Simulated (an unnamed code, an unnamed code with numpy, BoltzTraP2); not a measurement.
## Sr2SO (invented, alpha-NaFeO2 type): electron mobility, acoustic against temperature, fitted and tested on a withheld row

System: Sr2SO (invented, alpha-NaFeO2 type), 1 O, 1 S and 2 Sr in the cell, space group R-3m. Cell as run: a = 6.951, b = 6.951, c = 6.951 Å, angles 33.1, 33.1, 33.1°, 4 atoms. From the study “What limits the mobility in Sr2SO (invented, alpha-NaFeO2 type)”.

Method: DFT PBE, scalar-relativistic, plane waves, PAW (unnamed code). Settings shared by all rows: cutoff 420 eV. The relaxation-time mobilities include in-scattering, computed again from the inputs after a first pass without it. The continuum model cannot tell whether a carrier traps itself on a few atoms, as holes do in many halides and oxides. Two models stand side by side: the polaron model dresses the carrier and counts polar modes alone, while the relaxation-time model keeps the bare mass and adds acoustic and impurity scattering, so their mobilities need not agree. Hellwarth's formula also reads low where kT is well under the phonon energy, by about 3kT/2ħω. These are closed-form models on parabolic, isotropic bands, good for trends.

Models at n = N_ionised = 1e16 cm^-3; no intervalley or optical deformation scattering.

Results; the value marked ? is withheld:

```csv
temperature (K),"electron mobility, acoustic (cm²/Vs)"
100,7600
150,4140
200,2690
300,?
400,950
500,680
700,410
```

**Question.** What electron mobility, acoustic should the row at temperature = 300 K hold? Fit a suitable law to the other rows.

**Law.** Phonon-limited mobilities often follow a power of the temperature over a limited range, a straight line of ln μ against ln T. Only rows from 200 K up are used. In symbols, ln μ = c0 + c1 ln T, with electron mobility, acoustic in cm²/Vs.

**Fit.** Least squares on 4 rows: the means are 6.01388 for ln T and 6.82303 for ln μ; the sums about the means are Sxx = 0.841449 and Sxy = -1.26332. So c1 = Sxy/Sxx = -1.5014 and c0 = 6.82303 − c1 × 6.01388 = 15.852.

```csv
temperature (K),ln T,ln μ,computed,fit,computed − fit
200,5.2983,7.8973,2690,2689.6,0.4
400,5.9915,6.8565,950,949.9,0.1
500,6.2146,6.5221,680,679.5,0.5
700,6.5511,6.0162,410,410.0,0.0
```

The exponent is c1 = -1.5, so μ goes as T^-1.5 over this range. This recovers the T^(−3/2) law that the deformation-potential formula has built in.

**Prediction.** At temperature = 300 K, ln T = 5.7038, the fit gives ln μ = 7.2883, so the law predicts 1463.1 cm²/Vs. The computed value is 1460 cm²/Vs, 3.1 below the prediction (0.2 % of it). The row lies between fitted rows, so this is an interpolation.

Wall times in the study that this comes from, which may hold more runs than are used here (Sr2SO, 4 atoms), all on 2 threads of Arm Neoverse V2, shared host:

| program | run | level | k-mesh | cutoff | dense mesh | runs | wall time |
| --- | --- | --- | --- | --- | --- | --- | --- |
| unnamed code | SCF | PBE | 6×6×6 | 420 eV | – | 1 | 1.4 s |
| unnamed code | cell relaxation | PBE | 6×6×6 | 420 eV | – | 1 | 6.1 s |
| unnamed code | cell relaxation | PBE | 9×9×9 | 420 eV | – | 2 | 7.8 to 18 s each |
| unnamed code | SCF | PBE | 9×9×9 | 420 eV | – | 1 | 3.4 s |
| unnamed code | SCF, dense-mesh levels and bands, from a saved state | PBE | 9×9×9 | 420 eV | 18×18×18 | 1 | 22 s |
| unnamed code | SCF and states at listed k-points, from a saved state | PBE | 9×9×9 | 420 eV | – | 1 | 9 s |
| BoltzTraP2 | BoltzTraP2 interpolation and integration | PBE | – | – | 18×18×18 | 1 | 5.4 s |
| unnamed code | relaxation of atoms and states at listed k-points | PBE | 6×6×6 | 420 eV | – | 6 | 5.3 to 13 s each |
| unnamed code | SCF | PBE, spin-orbit | 6×6×6 | 420 eV | – | 1 | 12 s |
| unnamed code | DFPT phonons | PBE | 9×9×9 | 420 eV | – | 1 | 4.2 min |
| unnamed code | SCF | PBE, spin-orbit | 9×9×9 | 420 eV | – | 1 | 26 s |
| unnamed code | SCF, dense-mesh levels and bands, from a saved state | PBE, spin-orbit | 9×9×9 | 420 eV | 18×18×18 | 1 | 4.9 min |
| unnamed code | SCF and states at listed k-points, from a saved state | PBE, spin-orbit | 9×9×9 | 420 eV | – | 1 | 2 min |
| BoltzTraP2 | BoltzTraP2 interpolation and integration | PBE, spin-orbit | – | – | 18×18×18 | 1 | 8.1 s |

[Launcher and loader lines and one remark on files are left out of these logs.]

[Logs are printed without paths, hosts, clocks, repeated set-up lines and the standing remarks that a program may print on its own settings, such as how far it seeks lower states.]

[Hosts, paths, dates, database ids (printed as entryN), source tags and the programs' standing remarks are cut or masked in the printed files.]
